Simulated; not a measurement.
Rows from a G0W0 calculation on MoS2/WS2 (heterobilayer) (G0W0 on PBEsol, plane waves, PAW; 9×9×1 mesh, 278 empty bands, screening to 50 eV), in eV. Spin-orbit coupling is left out.

```csv
row,k,band,start,Σx,Σc at the solution,Vxc
A,"(0.111, 0.222, 0.000)",c1,-4.072,-13.559,-3.435,-17.827
B,Γ,v2,-6.237,-18.470,1.292,-17.329
C,"(0.111, 0.222, 0.000)",v1,-6.692,-19.543,1.603,-18.089
D,Γ,v1,-5.241,-19.268,0.971,-18.542
E,Γ,c1,-2.990,-13.726,-3.798,-18.470
F,"(0.111, 0.222, 0.000)",c2,-3.522,-13.876,-3.652,-18.403
```

Q: Give the quasiparticle energies and the shift of each level.

The quasiparticle equation reads E = start + Σx + Σc(E) − Vxc.

```csv
row,E (eV),shift (eV)
A,-3.238,+0.833
B,-6.085,+0.152
C,-6.543,+0.149
D,-4.996,+0.245
E,-2.044,+0.946
F,-2.648,+0.874
```

The gap over the computed points goes from 1.17 eV to 1.76 eV.

Limits: not at the basis limit; coarse mesh for a sheet; no spin-orbit coupling.

Measured cost: 52 s on 1 × NVIDIA H100 80GB HBM3 (shared by up to 6 runs) with 3 threads of AMD EPYC 7R13 (Zen 3), shared host (G0W0, PBEsol, MoWS4, 6 atoms, k-mesh 9×9×1, cutoff 420 eV, 278 empty bands, screening cutoff 50 eV, contour deformation).

[Paths, hosts, dates, memory and timing lines, banners, echoed tables and standing remarks are left out of the program output.]

[Logs are printed without paths, hosts, clocks, repeated set-up lines and the standing remarks that a program may print on its own settings, such as how far it seeks lower states.]

[Runs of the session that timed out or met a known fault of the program may be left out.]

[Cells called generated may have been cut or substituted from an entry of the Crystallography Open Database or the Materials Project.]

[Hosts, paths, dates, database ids (printed as entryN), source tags and the programs' standing remarks are cut or masked in the printed files.]
